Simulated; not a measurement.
# Li+ PF6- in ethylene carbonate at 350 K (86 atoms) in motion, part 2 of 3

How do the atoms of Li+ PF6- in ethylene carbonate at 350 K (86 atoms) move, and what local order do they keep?

Kohn-Sham DFT, PBE+D3(BJ), PAW (set soft_2), plane waves.

The cell: 21 O, 21 C, 28 H, 2 P, 12 F and 2 Li. The network of contacts between molecules at the start is that of the classical potential that made the cell. The density was typed from a rule of thumb and may lie off the real one at this temperature. Only the Γ point is sampled, in a cell whose shortest periodic width is 10 Å.

So far. Step 2 (Dynamics at 350 K): Over the second half of 200 fs the temperature averages 370 K with swings of 26 K r.m.s. From first frame to last Li has the largest mean square displacement, 0.84 Å² at the end; the farthest move is 1.22 Å. The run spans 0.20 ps, too short for its means to be equilibrium values.

## 3. Structure statistics late in the run

The g(r) is a mean over the second half.

Density 1.55 g/cm³, 11.49 Å³ an atom.

Mean of 14 frames. g(r), total and by pair (bins of 0.2 Å):

| r (Å) | total | H-H | H-C | H-O | H-F | H-Li | H-P |
| --- | --- | --- | --- | --- | --- | --- | --- |
| 1.00 | 1.35 | 0.00 | 8.50 | 0.00 | 0.00 | 0.00 | 0.00 |
| 1.20 | 1.65 | 0.00 | 7.06 | 0.00 | 0.00 | 0.00 | 0.00 |
| 1.40 | 1.50 | 0.00 | 0.00 | 0.00 | 0.00 | 0.00 | 0.00 |
| 1.60 | 0.79 | 0.36 | 0.00 | 0.00 | 0.00 | 0.00 | 0.00 |
| 1.80 | 0.47 | 3.86 | 0.00 | 0.00 | 0.00 | 0.00 | 0.00 |
| 2.00 | 0.70 | 0.52 | 0.31 | 2.89 | 0.31 | 0.00 | 0.00 |
| 2.20 | 1.81 | 0.66 | 3.17 | 1.68 | 0.70 | 0.00 | 0.00 |
| 2.40 | 0.96 | 1.51 | 0.38 | 0.15 | 0.93 | 0.00 | 0.00 |
| 2.60 | 0.39 | 0.79 | 0.16 | 0.48 | 1.77 | 0.00 | 0.00 |
| 2.80 | 0.61 | 0.97 | 0.88 | 0.95 | 1.00 | 0.39 | 0.00 |
| 3.00 | 0.84 | 1.44 | 1.15 | 1.18 | 0.98 | 0.39 | 0.27 |
| 3.20 | 0.97 | 1.29 | 0.96 | 1.33 | 1.14 | 1.02 | 1.41 |
| 3.40 | 0.85 | 0.83 | 0.64 | 0.84 | 0.80 | 0.27 | 2.09 |
| 3.60 | 0.90 | 0.65 | 0.86 | 0.81 | 0.80 | 0.20 | 2.33 |
| 3.80 | 0.88 | 0.68 | 0.84 | 0.81 | 0.88 | 0.34 | 1.71 |
| 4.00 | 0.98 | 0.95 | 0.89 | 1.03 | 1.06 | 0.75 | 1.97 |
| 4.20 | 1.08 | 0.80 | 0.99 | 1.23 | 1.42 | 1.11 | 1.28 |
| 4.40 | 1.00 | 0.80 | 0.98 | 0.90 | 1.36 | 0.65 | 0.88 |
| 4.60 | 0.98 | 0.97 | 0.90 | 0.90 | 1.41 | 0.45 | 0.81 |
| 4.80 | 1.07 | 1.03 | 0.92 | 1.10 | 1.33 | 1.08 | 1.48 |

## 4. Single point at the last frame

The last frame is solved once more, with the analyses that the dynamics left out.

Input file input.yaml:

```yaml
crystal:
  lattice:
    - [9.95911, 0.0, 0.0]
    - [0.0, 9.95911, 0.0]
    - [0.0, 0.0, 9.95911]
  atoms:
    - { symbol: O, position: [0.63735, 0.03347, 0.38949] }
    - { symbol: C, position: [0.58641, 0.96663, 0.47347] }
    - { symbol: O, position: [0.65246, 0.8823, 0.55834] }
    - { symbol: C, position: [0.55093, 0.80715, 0.63474] }
    [... 76 atom lines left out ...]
    - { symbol: F, position: [0.74146, 0.25812, 0.63052] }
    - { symbol: F, position: [0.66035, 0.41817, 0.76851] }
    - { symbol: F, position: [0.5487, 0.21204, 0.73463] }
    - { symbol: F, position: [0.45195, 0.40178, 0.6724] }
    - { symbol: Li, position: [0.60883, 0.1922, 0.27575] }
    - { symbol: Li, position: [0.30479, 0.39833, 0.53536] }
kpoints:
  mp_grid: { grid: [1, 1, 1] }
hamiltonian:
  xc: pbe
  dispersion: d3bj
scf:
  occupations: { method: fixed }
output:
  forces: true
  stress: true
  populations: intrinsic
  dos:
    method: { smearing: { sigma: 0.1 } }
    de: 0.1
    projected: { site_lists: { C: [C], F: [F], H: [H], Li: [Li], O: [O] } }
  eigenvalues: true
  write_density: true
  write_potential: true
  volumetric_format: npy
  elf: true
```

The run is started by

```console
$ dft run input.yaml --threads 4 --pin off --max-ram 8192MiB --backend cpu --events-out ev --progress --plain --runs-dir out
```

Numbers of over 12 decimals in the logs are rounded to 6 here.

Output:

```text
[...]
Crystal: 86 atoms, lattice volume = 987.783 Å³
Basis set: ecut = 420 eV, 19309 PW (Γ), exchange–correlation on 144×144×144 points (8 copies of the dense FFT grid, shifted against one another)
Bands: 255, of which v1, the nominal top of the filled ones, is band 169 counted from 1 (168 counted from 0)
Symmetry: 1 space group operations
[...]
k-points: 1
[...]
SCF iter   1: F=—  HF=-29253.996012 eV  |F-HF|=—  |Δ(HF+E_count)|=         —  Δρ=5.73e-3  dr2=2.96e-1  ethr=1.77e-3  ⟨swp⟩=5.0  Hψ=996  notcnv=0  defer=80
[...]
SCF iter  10: F=-29253.925794 eV  HF=-29253.925794 eV  |F-HF|=7.44e-9  |Δ(HF+E_count)|=   5.00e-8  Δρ=1.90e-6  dr2=3.03e-8  ethr=2.96e-11  ⟨swp⟩=27.0  Hψ=2515  notcnv=0
SCF 1 converged in 10 iterations: F = -29253.925794 eV  dr2 = 3.03e-8
[...]
WARN: The input density's exchange-correlation potential varies sharply where the density is thin. Do not read a vacuum level from v_tot or v_xc, or from such a field of the output density. On a cell that repeats whose density bears no net charge and no dipole along the vacuum's axis use v_es (v_loc + v_h of the components); [...]
SCF converged after 10 iterations
Free energy (F): -29253.925794 eV
[...]
Internal energy: -29253.925794 eV  (E = F + TS)
E sigma→0 (E₀):  -29253.925794 eV
Fermi energy:    -0.757327 eV
[...]
--- Forces (eV/Å), atoms counted from 1 ---
  atom   1  O      1.51536515     1.16772519    -1.59842727
  atom   2  C     -1.87074499    -1.32266772     1.06682702
  atom   3  O     -0.58185361     0.54652973    -0.26883474
  atom   4  C      0.29613450    -0.70602836    -1.56465981
  atom   5  C      1.64198429     0.22446891     0.30212333
  atom   6  O      1.46439030     0.12110574     0.03119683
  atom   7  H     -0.32479427     0.93701080     0.38656066
  atom   8  H     -0.00746307     0.09758847     1.11047643
  atom   9  H     -1.87416436    -1.17013655    -0.04126691
  atom  10  H     -0.31892186    -0.03717953     0.38040274
  atom  11  O      0.02895322    -0.50767301    -1.07623288
  atom  12  C     -0.37068536     0.84438444     0.11802649
  atom  13  O     -0.00701368     0.14138296     1.52886503
  atom  14  C      0.44351417    -1.18956646    -1.27284680
[...]
atom  85  Li     0.69499619     0.08273911     0.17193003
  atom  86  Li    -0.03338469     0.11042434    -0.06015933
  max |Σ_I F_I| component: 6.52e-5 eV/Å
--- Stress (GPa, compression-positive) ---
        1.157771      -0.584903      -0.051435
       -0.584905       0.896984      -0.701734
       -0.051433      -0.701735       1.014719
  P = ⅓ Tr σ = 1.0232 GPa (10.232 kbar)
--- Band table (eV) ---
[...]
--- intrinsic populations: 86 sites ---
  site symbol       q [e]
     0      O      6.4889
     1      C      3.3177
     2      O      6.3481
[...]
85     Li      2.2339
  spilling = 0.000000 (of n_electrons = 338.000000)
```

Elapsed: 10 s, on 4 threads of Intel Xeon Platinum 8488C (Sapphire Rapids), shared host; peak memory 1.2 GiB.

The program notes that the exchange-correlation potential is rough where the density is thin.

Numbers from this run:

```
free energy                                      : -29253.9258 eV
free energy per atom                             : -340.1619 eV/atom
SCF cycles                                       : 10
pressure                                         : 1.023 GPa
r.m.s. force component                           : 0.8719 eV/Å
longest force                                    : 3.368 eV/Å
Fermi energy                                     : -0.7573 eV
gap (highest filled to lowest empty level) : 5.609 eV
```

Length of the force by element:

| element | coordination | atoms | mean length of the force (eV/Å) | spread | least | most |
| --- | --- | --- | --- | --- | --- | --- |
| C | all | 21 | 1.95 | 0.814 | 0.787 | 3.37 |
| F | all | 12 | 1.22 | 0.578 | 0.507 | 2.58 |
| H | all | 28 | 0.988 | 0.402 | 0.369 | 2.21 |
| Li | all | 2 | 0.425 | 0.295 | 0.130 | 0.721 |
| O | all | 21 | 1.30 | 0.576 | 0.353 | 2.49 |
| P | all | 2 | 1.59 | 0.416 | 1.18 | 2.01 |

Intrinsic-atomic-orbital charges by element:

| element | coordination | atoms | mean charge (e) | spread | least | most |
| --- | --- | --- | --- | --- | --- | --- |
| C | all | 21 | 0.131 | 0.386 | -0.167 | 0.684 |
| F | all | 12 | -0.550 | 0.0119 | -0.573 | -0.530 |
| H | all | 28 | 0.201 | 0.0131 | 0.163 | 0.232 |
| Li | all | 2 | 0.763 | 0.0031 | 0.760 | 0.766 |
| O | all | 21 | -0.387 | 0.081 | -0.551 | -0.301 |
| P | all | 2 | 2.41 | 0.012 | 2.40 | 2.42 |

States in the cell by windows of 1 eV, zero at the Fermi level; the larger projections on atomic orbitals stand beside the total:

| from (eV) | to (eV) | total | O p | F p | C p | H s | C s |
| --- | --- | --- | --- | --- | --- | --- | --- |
| -14 | -13 | 2.6 | 0.4 | 0.0 | 0.2 | 0.4 | 1.3 |
| -13 | -12 | 11.4 | 2.0 | 0.0 | 0.7 | 2.0 | 5.9 |
| -12 | -11 | 0.0 | 0.0 | 0.0 | 0.0 | 0.0 | 0.0 |
| -11 | -10 | 9.6 | 3.5 | 0.0 | 2.2 | 1.3 | 2.3 |
| -10 | -9 | 8.6 | 1.6 | 2.4 | 1.0 | 0.7 | 1.2 |
| -9 | -8 | 11.2 | 4.7 | 0.0 | 3.0 | 0.2 | 1.1 |
| -8 | -7 | 4.3 | 1.7 | 0.1 | 1.4 | 0.2 | 0.3 |
| -7 | -6 | 35.2 | 8.7 | 9.0 | 9.3 | 3.0 | 0.6 |
| -6 | -5 | 19.2 | 6.8 | 0.5 | 6.2 | 2.9 | 1.1 |
| -5 | -4 | 35.5 | 10.1 | 13.1 | 7.8 | 2.5 | 0.1 |
| -4 | -3 | 26.6 | 8.2 | 6.3 | 8.0 | 3.0 | 0.1 |
| -3 | -2 | 48.0 | 14.6 | 22.4 | 7.3 | 1.6 | 0.3 |
| -2 | -1 | 23.8 | 9.7 | 11.9 | 1.2 | 0.6 | 0.0 |
| -1 | 0 | 31.6 | 23.7 | 0.9 | 3.3 | 3.1 | 0.0 |
| 0 | 1 | 0.5 | 0.5 | 0.0 | 0.0 | 0.0 | 0.0 |
| 1 | 5 | 0.0 | 0.0 | 0.0 | 0.0 | 0.0 | 0.0 |

With fixed occupations the program's Fermi level is the highest filled level; weight inside the gap is the broadening of levels at its edges.

Between -26 and -14 eV lie 66 more states.

Not all projections were asked for or kept, so they needn't add up to the total.

The levels nearest the highest filled one (over half full), pooled over k-points and spins:

| level less the highest filled one (eV) | occupation |
| --- | --- |
| -0.436 | 2 |
| -0.398 | 2 |
| -0.371 | 2 |
| -0.269 | 2 |
| -0.0868 | 2 |
| 0 | 2 |
| 5.61 | 0 |
| 5.72 | 0 |
| 5.86 | 0 |
| 5.97 | 0 |
| 6.07 | 0 |
| 6.12 | 0 |

Electrostatic potential energy in the ac plane at fractional y = 0.192, with atoms of O and C and H and F and Li within 0.2 Å of it. With pseudopotentials it is smooth inside the atoms' cores, unlike the true potential.

Ten even steps from '_' (-40 eV) to '@' (7 eV), each cell a mean:
```
@@@@@@@@@@@@@@%%%%%%%%##**##%%@@@@@@@@%%##++====____::##
##%%%%@@@@@@%%%%%%@@@@@@%%@@@@@@@@@@@@@@%%%%%%%%**--::--
==::++%%@@@@@@@@@@@@@@@@@@@@@@@@@@@@@@@@@@@@@@%%##..____
++++**@@@@@@@@@@@@@@@@@@@@@@@@@@@@@@@@@@@@@@@@@@##::____
%%@@@@@@@@@@@@@@@@@@@@@@@@@@%%##%%@@@@@@@@@@@@@@%%##++**
@@@@@@@@@@@@@@@@@@@@@@@@@@@@--__::##@@@@@@@@@@@@@@@@@@@@
@@@@@@@@@@@@@@@@@@@@@@@@@@@@::__..**@@@@@@@@@@@@@@@@@@@@
@@@@@@@@@@@@@@@@@@@@@@@@@@@@##==**%%@@@@@@@@@@@@@@@@@@@@
@@@@@@%%@@@@@@@@@@@@@@@@@@@@@@@@@@@@@@@@####@@@@@@@@@@@@
@@%%**++**%%@@@@@@@@@@@@@@@@@@@@@@@@@@@@%%%%@@@@@@@@@@@@
%%++____::##@@@@@@@@@@@@@@@@**++##@@@@@@@@@@@@@@@@@@@@@@
%%==____..##@@@@@@@@@@@@@@@@==--**@@@@@@@@@@@@@@@@@@@@@@
##--..::++%%@@@@@@@@@@@@@@@@%%##@@@@@@@@@@@@@@@@@@@@@@@@
--____--%%@@@@@@@@@@@@@@@@@@@@@@@@@@@@@@@@@@@@@@@@@@@@%%
--____==@@@@@@@@@@@@@@@@@@@@@@@@@@@@@@@@@@@@@@@@@@@@@@%%
##++++%%@@@@@@@@@@@@@@@@@@@@@@%%##**##@@@@@@@@@@@@@@@@@@
@@@@@@@@@@@@@@@@@@@@@@@@@@@@%%##--::==%%@@@@@@@@@@@@@@@@
@@@@@@@@@@@@@@@@@@@@@@@@@@@@%%**--..==%%@@@@@@@@@@@@@@@@
@@@@@@@@@@@@@@@@@@@@@@%%####%%%%**++##%%@@@@@@@@@@@@@@@@
@@@@@@@@@@@@@@@@@@@@%%**--==%%%%%%%%@@@@@@@@@@@@@@@@@@@@
@@@@@@@@@@@@@@@@@@@@%%##++++%%@@@@@@%%####@@@@@@@@@@@@@@
@@@@@@@@@@@@@@@@@@@@%%##++**%%@@@@@@%%++++##%%@@@@@@@@@@
@@@@@@@@@@@@@@@@@@%%##--__..##@@@@@@@@####******----**@@
@@@@@@@@@@@@@@@@@@%%##--__..##%%@@@@@@%%**--::::____..%%
```
Columns run along a (10.0 Å; values clipped at the 3rd and 97th percentile), rows up along c (10.0 Å). Atoms in or near the plane, at fractional coordinates: O at (0.89, 0.00), C at (0.95, 0.87), H at (0.05, 0.88), C at (0.11, 0.53), O at (0.06, 0.41), F at (0.55, 0.73), Li at (0.61, 0.28).

Valence density in the ac plane at fractional y = 0.192, with atoms of O and C and H and F and Li within 0.2 Å of it. It is the smooth field of the valence electrons, not physical close to the nuclei.

Ten steps, logarithmic in the rise over the least value, from '0' (0.00 × 1e0 e/Å³) to '9' (8.47 × 1e0 e/Å³), each cell a mean:
```
2110012333344432101234568874
4421012332222211000123345665
6642001211000000000112224666
6541000000000012110011124666
3210000000000246531000013444
1000000000001479852000011222
0000000000001489962122100000
0011211000001357642344310000
0123332000000123322455410000
1345542100000233322355310000
2466642100001366531122100000
3566542000001477631000000001
5776421000001355420000000012
7887410000000122110000000014
7886310000000000000000000014
4664200000000000231000000012
2221000000000002785100000001
0000000001122223796100000000
0000000001245532453111000000
0000000001357642112332100000
0000000001356531124554211100
0000000001345531124665323331
1000000012456642123555457763
1000001123466653112345578984
```
Columns run along a (10.0 Å), rows up along c (10.0 Å). Atoms in or near the plane, at fractional coordinates: O at (0.89, 0.00), C at (0.95, 0.87), H at (0.05, 0.88), C at (0.11, 0.53), O at (0.06, 0.41), F at (0.55, 0.73), Li at (0.61, 0.28).

Mean intrinsic-atomic-orbital charges: C +0.13, F -0.55, H +0.20, Li +0.76, O -0.39, P +2.41 e. The largest share in the top eV of filled states is O p (76 % of the projected weight), and in the lowest eV of empty states C p (51 % of the projected weight).

Local excerpt of 14 atoms (numbers count through the whole input) about C45, which bears the longest force; x, y, z are measured from there.

| atom | x | y | z | distance (Å) | intrinsic-atomic-orbital charge (e) | Fx | Fy | Fz (eV/Å) |
| --- | --- | --- | --- | --- | --- | --- | --- | --- |
| C45 | 0.00 | 0.00 | 0.00 | 0.00 | -0.14 | 2.60 | -1.76 | -1.23 |
| H50 | -0.28 | 0.98 | 0.31 | 1.07 | 0.19 | -0.61 | 0.78 | 0.04 |
| H49 | 1.09 | -0.16 | 0.24 | 1.13 | 0.21 | -0.67 | 0.47 | -0.38 |
| O46 | -0.65 | -1.02 | 0.77 | 1.43 | -0.32 | -1.29 | -0.20 | -0.46 |
| C44 | -0.30 | -0.41 | -1.49 | 1.57 | -0.14 | -1.11 | 0.74 | 0.32 |
| C42 | -1.64 | -1.55 | -0.01 | 2.26 | 0.67 | -0.66 | 0.38 | -0.21 |
| H48 | -0.41 | 0.42 | -2.21 | 2.29 | 0.19 | -0.33 | -0.29 | 0.93 |
| H47 | 0.38 | -1.10 | -2.00 | 2.32 | 0.19 | -0.06 | -0.24 | 0.79 |
| O43 | -1.65 | -1.08 | -1.28 | 2.35 | -0.35 | 1.80 | 0.78 | -0.44 |
| F77 | 1.37 | 2.90 | -0.91 | 3.33 | -0.55 | -0.08 | -0.38 | 0.57 |
| O66 | 0.12 | 1.09 | 3.15 | 3.34 | -0.34 | 0.68 | 0.40 | -1.13 |
| F75 | 2.07 | 1.31 | -2.31 | 3.37 | -0.54 | -0.84 | -1.40 | -0.46 |
| O41 | -2.52 | -2.29 | 0.34 | 3.42 | -0.48 | -0.17 | -0.69 | 0.80 |
| H69 | -1.67 | 0.10 | 3.04 | 3.47 | 0.20 | -0.25 | 0.74 | 0.38 |

(Part 2 of 3 ends here.)

[Logs are printed without paths, hosts, clocks, repeated set-up lines and the standing remarks that a program may print on its own settings, such as how far it seeks lower states.]

[Hosts, paths, dates, database ids (printed as entryN), source tags and the programs' standing remarks are cut or masked in the printed files.]
